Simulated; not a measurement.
# ZnSe (Stilleite, F-43m): a volume series of phonon spectra

Wanted: mode Grüneisen parameters of ZnSe (Stilleite) and a free-energy fit over volumes.

Main program and level: unnamed code; DFT LDA, scalar-relativistic, plane waves, PAW; PAW set soft_1.

### Step 1. Set-up

Symmetry: F-43m, No. 216, cubic system. Conventional cell: a = 5.668 Å, b = 5.668 Å, c = 5.668 Å, α = 90.00°, β = 90.00°, γ = 90.00°. Zn has 4 Se at 2.45 Å nearest. Se has 4 Zn at 2.45 Å nearest. Farther neighbours and most contacts between anions are not listed.

### Step 2. Probe on a coarse mesh

A cheap single point shows whether the cell is a metal or an insulator and how far it is from rest; that sets the k-mesh and the occupations of what follows.

input.yaml

```yaml
crystal:
  lattice:
    - [0.0, 2.8338, 2.8338]
    - [2.8338, 0.0, 2.8338]
    - [2.8338, 2.8338, 0.0]
  atoms:
    - { symbol: Zn, position: [0.0, 0.0, 0.0] }
    - { symbol: Se, position: [0.25, 0.25, 0.25] }
kpoints:
  mp_grid: { grid: [6, 6, 6] }
hamiltonian:
  xc: lda
  pseudopotentials: { kind: paw, paw: { folder: soft_1 }, xc_functional: pbe }
scf:
  occupations: { method: gaussian, width: 0.1 }
  lower_state_search: "off"
output:
  forces: true
  stress: true
  eigenvalues: true
```

Command:

```bash
dft run input.yaml --threads 4 --pin off --max-ram 16384MiB --backend cpu --events-out ev --progress --plain --runs-dir out
```

Numbers of over 12 decimals in the logs are rounded to 6 here.

The log of the run:

```text
Engine: dft, aarch64-unknown-linux-gnu
Pseudopotentials: kind: paw
Pseudopotential: Zn, paw, valence charge 12, recommended cutoff 420 eV (normal), soft_1/Zn.paw
Pseudopotential: Se, paw, valence charge 16, recommended cutoff 420 eV (normal), soft_1/Se.paw
Functional definition: SPW92
  exchange = slater_x
  correlation = pw_c
Crystal: 2 atoms, lattice volume = 45.513 Å³
Basis set: ecut = 420 eV, 893 PW (Γ)
Bands: 18, of which v1, the nominal top of the filled ones, is band 14 counted from 1 (13 counted from 0)
Symmetry: 24 space group operations
Space group: F-43m (ITA 216), of the structure as read, at distance tolerance 3.6e-5 Å
k-points: 16 of 216 (time reversal used)
Non-local potential: Zn, projectors of the file, l = 0: 2, l = 1: 2, l = 2: 3, l = 3: 1
Non-local potential: Se, projectors of the file, l = 0: 2, l = 1: 2, l = 2: 3, l = 3: 1
PAW form: soft (Blöchl's): semilocal exchange-correlation on the pseudo side does not see the compensation charge
PAW frozen core: Zn, regenerated for the run's functional, and the local potential with it (the file was generated under x = pbe(κ = 0.804, μ = 0.219515), c = pbe(β = 0.066725))
PAW frozen core: Se, regenerated for the run's functional, and the local potential with it (the file was generated under x = pbe(κ = 0.804, μ = 0.219515), c = pbe(β = 0.066725))
PAW one-centre angular grid: Zn, 590 points (default); XC on 64 Gauss nodes
PAW one-centre angular grid: Se, 590 points (default); XC on 64 Gauss nodes
Initial density: superposition of atomic densities (chi_scale 0.1, normalization cell, long waves kept (reshape's long-wave potential 0.00 eV rms))
Initial wavefunctions: pseudopotential atomic-orbital guess
Functional: x = slater, c = lda
SCF iter   1: F=—  HF=-8631.186252 eV  |F-HF|=—  |Δ(HF+E_count)|=         —  Δρ=5.91e-2  dr2=1.02e0  ethr=3.10e-3  ⟨swp⟩=5.6  Hψ=1577  notcnv=0
preconditioner: auto → none  [insulator: Δε(μ)=0.970 eV  Ē_g=12.766 eV  σ=0.100 eV  W_gap=1.00  n_scr=14 (ndim 8)  ℏωp=23.4 eV  f_vac=0.060  D(μ)=0.00/eV (n_scr^D=0)  ε∞_Penn≈4.3]
SCF iter   2: F=—  HF=-8630.925188 eV  |F-HF|=—  |Δ(HF+E_count)|=   2.61e-1  Δρ=2.61e-2  dr2=1.97e-1  ethr=3.10e-3  ⟨swp⟩=3.0  Hψ=665  notcnv=0
SCF iter   3: F=—  HF=-8630.835516 eV  |F-HF|=—  |Δ(HF+E_count)|=   8.97e-2  Δρ=1.14e-2  dr2=3.08e-2  ethr=7.05e-4  ⟨swp⟩=2.1  Hψ=601  notcnv=0
SCF iter   4: F=—  HF=-8630.827621 eV  |F-HF|=—  |Δ(HF+E_count)|=   7.89e-3  Δρ=2.78e-3  dr2=1.95e-3  ethr=1.10e-4  ⟨swp⟩=2.0  Hψ=607  notcnv=0
SCF iter   5: F=—  HF=-8630.827857 eV  |F-HF|=—  |Δ(HF+E_count)|=   2.36e-4  Δρ=1.04e-3  dr2=3.26e-4  ethr=6.95e-6  ⟨swp⟩=2.0  Hψ=475  notcnv=0
SCF iter   6: F=—  HF=-8630.827930 eV  |F-HF|=—  |Δ(HF+E_count)|=   7.28e-5  Δρ=5.50e-5  dr2=1.09e-6  ethr=1.17e-6  ⟨swp⟩=2.8  Hψ=506  notcnv=0
SCF iter   7: F=—  HF=-8630.827929 eV  |F-HF|=—  |Δ(HF+E_count)|=   2.55e-7  Δρ=1.81e-5  dr2=1.33e-7  ethr=3.57e-10  ⟨swp⟩=7.1  Hψ=1671  notcnv=0
SCF iter   8: F=-8630.827929 eV  HF=-8630.827929 eV  |F-HF|=6.01e-9  |Δ(HF+E_count)|=   4.96e-8  Δρ=6.22e-6  dr2=9.03e-9  ethr=3.57e-10  ⟨swp⟩=4.4  Hψ=983  notcnv=0
SCF 1 converged in 8 iterations: F = -8630.827929 eV  dr2 = 9.03e-9
  greatest PAW one-centre occupation: 1.000 electrons in one spin orbital (limit 2), on the Se atom at site 1 (counted from 0), in its partial waves of l = 2
SCF converged after 8 iterations
Free energy (F): -8630.827929 eV
Harris-Foulkes:  -8630.827929 eV  (|F-HF|=6.01e-9)
Internal energy: -8630.827929 eV  (E = F + TS)
E sigma→0 (E₀):  -8630.827929 eV
Fermi energy:    6.738808 eV
--- Per-component energies (eV) ---
  E_band       = -400.729004
  E_kinetic    = 259.084095
  E_local      = -4849.670759  (includes V_loc(G=0)·N_el)
  E_nonlocal   = 472.096755
  E_hartree    = 2238.487668
  E_xc         = -162.341312
  E_vxc        = -141.997801  (∫ρ·V_xc dr)
  E_paw        = -3871.315367  (= ΣΔE_a)
  E_vpaw       = -617.220238  (= ΣTr[D̂ρ^β])
  E_aug_tail   = -0.000667  (compensation charges beyond the density's cutoff)
  E_ewald      = -2720.942845
  E_core_change = 3.774503  (= ΣΔE_core)
  E_smearing   = -0.000000  (= −TS)
  E_closure    = -0.000000  (closes the sum)
  Σ components = -8630.827929   (vs F -8630.827929, Δ=0.00e0)
--- Forces (eV/Å), atoms counted from 1 ---
  atom   1  Zn     0.00000000    -0.00000000     0.00000000
  atom   2  Se    -0.00000000    -0.00000000    -0.00000000
  max |Σ_I F_I| component: 2.44e-16 eV/Å
--- Stress (GPa, compression-positive) ---
       -3.378350       0.000000      -0.000000
        0.000000      -3.378350       0.000000
        0.000000       0.000000      -3.378350
  P = ⅓ Tr σ = -3.3784 GPa (-33.784 kbar)
--- Band table (eV; the first three rows and the last of 16) ---
  k-point 0: bands = [... 10 lower, -0.0824, 6.2204, 6.2204, 6.2204, 7.2467, 11.9309, 11.9309, 11.9309]
  k-point 1: bands = [... 10 lower, -0.0842, 4.2441, 5.9650, 5.9650, 8.5734, 11.9525, 12.3340, 12.3340]
  k-point 2: bands = [... 10 lower, -0.0762, 2.0888, 5.5343, 5.5343, 8.7068, 12.6086, 12.6086, 13.5928]
  k-point 15: bands = [... 10 lower, 0.1891, 1.4451, 3.5624, 3.6354, 10.5360, 10.9037, 14.3338, 14.6703]
```

Wall time 1.3 s (4 threads of Arm Neoverse V1, shared host); peak memory 0.3 GiB.

Numbers from this step:

| Property | Result |
| --- | --- |
| pressure | -3.378 GPa |
| gap on the k-mesh | 1.026 eV |
| volume per atom | 22.76 Å³/atom |

The start is under -3.4 GPa at this level and looks like an insulator or semiconductor on this mesh.

### Step 3. Relaxation

Phonons are second derivatives about a minimum, so cell and atoms are relaxed first, inside the symmetry of the start.

input.yaml, the sections that differ from step 2:

```yaml
kpoints:
  mp_grid: { grid: [8, 8, 8] }
scf:
  occupations: { method: gaussian, width: 0.02 }
  lower_state_search: "off"
relax:
  adjacent_minimum: "off"
  f_tol: 0.005
  max_steps: 80
  cell: { stress_tol: 0.05 }
# crystal, hamiltonian, output: as in step 2
```

The log of the run:

```text
[...]
Crystal: 2 atoms, lattice volume = 45.513 Å³
Basis set: ecut = 420 eV, 893 PW (Γ)
Bands: 18, of which v1, the nominal top of the filled ones, is band 14 counted from 1 (13 counted from 0)
Symmetry: 24 space group operations
[...]
k-points: 29 of 512 (time reversal used)
[...]
SCF iter   1: F=—  HF=-8631.193122 eV  |F-HF|=—  |Δ(HF+E_count)|=         —  Δρ=5.91e-2  dr2=1.02e0  ethr=3.10e-3  ⟨swp⟩=6.0  Hψ=2828  notcnv=0
[...]
SCF iter   8: F=-8630.834059 eV  HF=-8630.834059 eV  |F-HF|=6.46e-9  |Δ(HF+E_count)|=   5.61e-8  Δρ=6.49e-6  dr2=9.88e-9  ethr=3.57e-10  ⟨swp⟩=4.5  Hψ=1749  notcnv=0
SCF 1 converged in 8 iterations: F = -8630.834059 eV  dr2 = 9.88e-9
[...]
relax step   1: F+E_penalty+E_count = -8630.83405861 eV  Δ(F+E_penalty+E_count) = +0.000e0 eV  max|allowed force component| = 1.284e-16 eV/Å  Δτ_max = 0.0000 Å  P = -3.400 GPa  Ω = 45.513 Å³  (8 SCF iters, dr2 threshold 1.00e-7 eV, accepted)
Crystal: 2 atoms, lattice volume = 43.679 Å³
Basis set: ecut = 420 eV, 869 PW (Γ)
[...]
iter 1 solved again at ethr=3.73e-6 eV; its pass at ethr=3.10e-3 eV (dr2=1.04e-3 eV) is discarded
[...]
SCF iter   5: F=-8630.859497 eV  HF=-8630.859497 eV  |F-HF|=8.86e-9  |Δ(HF+E_count)|=   5.03e-8  Δρ=1.06e-5  dr2=3.89e-8  ethr=7.14e-10  ⟨swp⟩=6.3  Hψ=2510  notcnv=0
SCF 2 converged in 5 iterations: F = -8630.859497 eV  dr2 = 3.89e-8
relax step   2: F+E_penalty+E_count = -8630.85949722 eV  Δ(F+E_penalty+E_count) = -2.544e-2 eV  max|allowed force component| = 4.106e-17 eV/Å  Δτ_max = 0.0000 Å  P = -0.866 GPa  Ω = 43.679 Å³  energy of the carried Pulay correction = +4.408e-4 eV  (5 SCF iters, dr2 threshold 2.00e-7 eV, accepted)
Crystal: 2 atoms, lattice volume = 43.085 Å³
[...]
SCF iter   4: F=-8630.861102 eV  HF=-8630.861102 eV  |F-HF|=4.65e-8  |Δ(HF+E_count)|=   2.82e-6  Δρ=2.65e-5  dr2=1.58e-7  ethr=7.14e-10  ⟨swp⟩=4.3  Hψ=2685  notcnv=0
SCF 3 converged in 4 iterations: F = -8630.861102 eV  dr2 = 1.58e-7
relax step   3: F+E_penalty+E_count = -8630.86110187 eV  Δ(F+E_penalty+E_count) = -1.605e-3 eV  max|allowed force component| = 3.238e-17 eV/Å  Δτ_max = 0.0000 Å  P = +0.091 GPa  Ω = 43.085 Å³  energy of the carried Pulay correction = +5.874e-4 eV  (4 SCF iters, dr2 threshold 2.00e-7 eV, accepted)
[...]
relax step   4: F+E_penalty+E_count = -8630.86110361 eV  Δ(F+E_penalty+E_count) = -1.739e-6 eV  max|allowed force component| = 3.296e-17 eV/Å  Δτ_max = 0.0000 Å  P = -0.002 GPa  Ω = 43.141 Å³  energy of the carried Pulay correction = +5.735e-4 eV  (4 SCF iters, dr2 threshold 2.07e-8 eV, accepted)
[...]
SCF iter   6: F=-8630.860505 eV  HF=-8630.860505 eV  |F-HF|=1.82e-12  |Δ(HF+E_count)|=  4.18e-11  Δρ=1.33e-7  dr2=3.06e-12  ethr=1.00e-12  ⟨swp⟩=4.8  Hψ=2753  notcnv=0
SCF 5 converged in 6 iterations: F = -8630.860505 eV  dr2 = 3.06e-12
relax step   5: F+E_penalty+E_count = -8630.86050545 eV  Δ(F+E_penalty+E_count) = +5.982e-4 eV  max|allowed force component| = 3.209e-17 eV/Å  Δτ_max = 0.0000 Å  P = -0.001 GPa  Ω = 43.141 Å³  stress off target by 1.33e-3 GPa  SCF on the basis re-selected at this cell (its energy is not comparable with the rows above)  (6 SCF iters)
basis re-selected at this cell: Δ(F+E_penalty+E_count) = +5.982e-4 eV, ΔP = +0.000 GPa vs the last step (what re-selecting the basis moved, of the pressure what is left beyond the Pulay correction that the steps carried, after the strain that the cell walked since its last selection, with what the two solves' SCF thresholds leave and, on support functions, any second-order correction that the steps lacked; it is no m [...]
SCF converged after 6 iterations
Free energy (F): -8630.860505 eV
[...]
Internal energy: -8630.860505 eV  (E = F + TS)
E sigma→0 (E₀):  -8630.860505 eV
Fermi energy:    7.581289 eV
[...]
--- Stress (GPa, compression-positive) ---
       -0.001326       0.000000       0.000000
       -0.000000      -0.001326       0.000000
       -0.000000       0.000000      -0.001326
  P = ⅓ Tr σ = -0.0013 GPa (-0.013 kbar)
--- Band table (eV; the first three rows and the last of 29) ---
  k-point 0: bands = [... 10 lower, 0.5018, 6.9580, 6.9580, 6.9580, 8.2043, 12.6540, 12.6540, 12.6540]
  k-point 1: bands = [... 10 lower, 0.5000, 5.5432, 6.7882, 6.7882, 9.2300, 12.6069, 12.9272, 12.9272]
  k-point 2: bands = [... 10 lower, 0.5015, 3.7030, 6.4295, 6.4295, 9.6493, 13.3241, 13.3241, 13.5120]
  k-point 28: bands = [... 10 lower, 0.8476, 1.9407, 3.9332, 4.0000, 12.3062, 12.6439, 13.8860, 14.5191]
--- Relaxed structure (4 steps of the walk, 4 accepted, 1 SCFs on fresh bases) ---
  F+E_penalty+E_count = -8630.86050545 eV   max|allowed force component| = 3.209e-17 eV/Å   (the final SCF, on the basis selected at the relaxed cell)
  cell:  # Å, volume = 43.1406 Å³
    - [0, 2.783675, 2.783675]
    - [2.783675, 0, 2.783675]
    - [2.783675, 2.783675, 0]
  atoms:
    - { symbol: Zn, position: [0, 0, 0] }
    - { symbol: Se, position: [0.25, 0.25, 0.25] }
```

Run time: 4.4 s. Hardware: 4 threads; peak memory 0.35 GiB.

Step by step:

| step | energy less that of the first step (eV) | largest force component (eV/Å) | pressure (GPa) | volume (Å³) |
| --- | --- | --- | --- | --- |
| 1 | 0.0000 | 0.0000 | -3.40 | 45.51 |
| 2 | -0.0254 | 0.0000 | -0.87 | 43.68 |
| 3 | -0.0270 | 0.0000 | 0.09 | 43.08 |
| 4 | -0.0270 | 0.0000 | 0.00 | 43.14 |
| 5* | -0.0264 | 0.0000 | 0.00 | 43.14 |

Relaxation steps marked * repeat the geometry before them on a plane-wave basis chosen anew for their cell, so energy and pressure can jump there.

The run keeps the 24 symmetry operations that it works with, so distortions that break them were not tested.

| conventional cell, symmetrised | before | after | change |
| --- | --- | --- | --- |
| a (Å) | 5.668 | 5.567 | -1.8 % |
| b (Å) | 5.668 | 5.567 | -1.8 % |
| c (Å) | 5.668 | 5.567 | -1.8 % |
| volume (Å³/atom) | 22.76 | 21.57 | -5.2 % |

Final coordinates:

```xyz
2
Lattice="0.0000 2.7837 2.7837 2.7837 0.0000 2.7837 2.7837 2.7837 0.0000" Properties=species:S:1:pos:R:3 pbc="T T T"
Zn    0.0000    0.0000    0.0000
Se    1.3918    1.3918    1.3918
```

Numbers from this step:

```
pressure          : -0.001326 GPa
gap on the k-mesh : 1.246 eV
volume per atom   : 21.57 Å³/atom
```

The relaxation ends with a pressure of 0.00 GPa.

### Step 4. Relaxing to small residual forces and stress

The relaxation is repeated with tighter thresholds on force and stress, since phonons are sensitive to what is left; a change of mesh or smearing in the input moves the cell too.

input.yaml, the sections that differ from step 3:

```yaml
crystal:
  lattice:
    - [0.0, 2.7836754421, 2.7836754421]
    - [2.7836754421, 0.0, 2.7836754421]
    - [2.7836754421, 2.7836754421, 0.0]
  atoms:
    - { symbol: Zn, position: [0.0, 0.0, 0.0] }
    - { symbol: Se, position: [0.25, 0.25, 0.25] }
scf:
  occupations: { method: fixed }
  lower_state_search: "off"
relax:
  adjacent_minimum: "off"
  f_tol: 0.001
  max_steps: 60
  cell: { stress_tol: 0.01 }
# kpoints, hamiltonian, output: as in step 3
```

The log of the run:

```text
[...]
Crystal: 2 atoms, lattice volume = 43.141 Å³
Basis set: ecut = 420 eV, 869 PW (Γ)
Bands: 18, of which v1, the nominal top of the filled ones, is band 14 counted from 1 (13 counted from 0)
Symmetry: 24 space group operations
[...]
k-points: 29 of 512 (time reversal used)
[...]
k-point 28: bands = [... 10 lower, 0.8476, 1.9407, 3.9332, 4.0000, 12.3062, 12.6439, 13.8860, 14.5191]
--- Relaxed structure (1 steps of the walk, 1 accepted, 1 SCFs on fresh bases) ---
[...]
cell:  # Å, volume = 43.1406 Å³
    - [0.0, 2.7836754421, 2.7836754421]
    - [2.7836754421, 0.0, 2.7836754421]
    - [2.7836754421, 2.7836754421, 0.0]
  atoms:
    - { symbol: Zn, position: [0.0, 0.0, 0.0] }
    - { symbol: Se, position: [0.25, 0.25, 0.25] }
[key lines of the parts left out:]
SCF converged after 6 iterations
Free energy (F): -8630.860505 eV
Fermi energy:    6.957966 eV
P = ⅓ Tr σ = -0.0013 GPa (-0.013 kbar)
```

Run time: 2.1 s. Hardware: 4 threads; peak memory 0.34 GiB; 6.9 s of CPU time.

Little changed from the start: no atom moved by 0.005 Å and no cell edge by 0.1 %.

This step gave:

```yaml
pressure: -0.001325 GPa
```

The residual pressure is -0.0013 GPa, small enough for phonons.

(Continued in part 2 of 4.)

[Logs are printed without paths, hosts, clocks, repeated set-up lines and the standing remarks that a program may print on its own settings, such as how far it seeks lower states.]

[Hosts, paths, dates, database ids (printed as entryN), source tags and the programs' standing remarks are cut or masked in the printed files.]

[A step with changed settings may run another functional than the one named; its input shows which.]

[Of the runs on displaced cells, only some may be shown.]
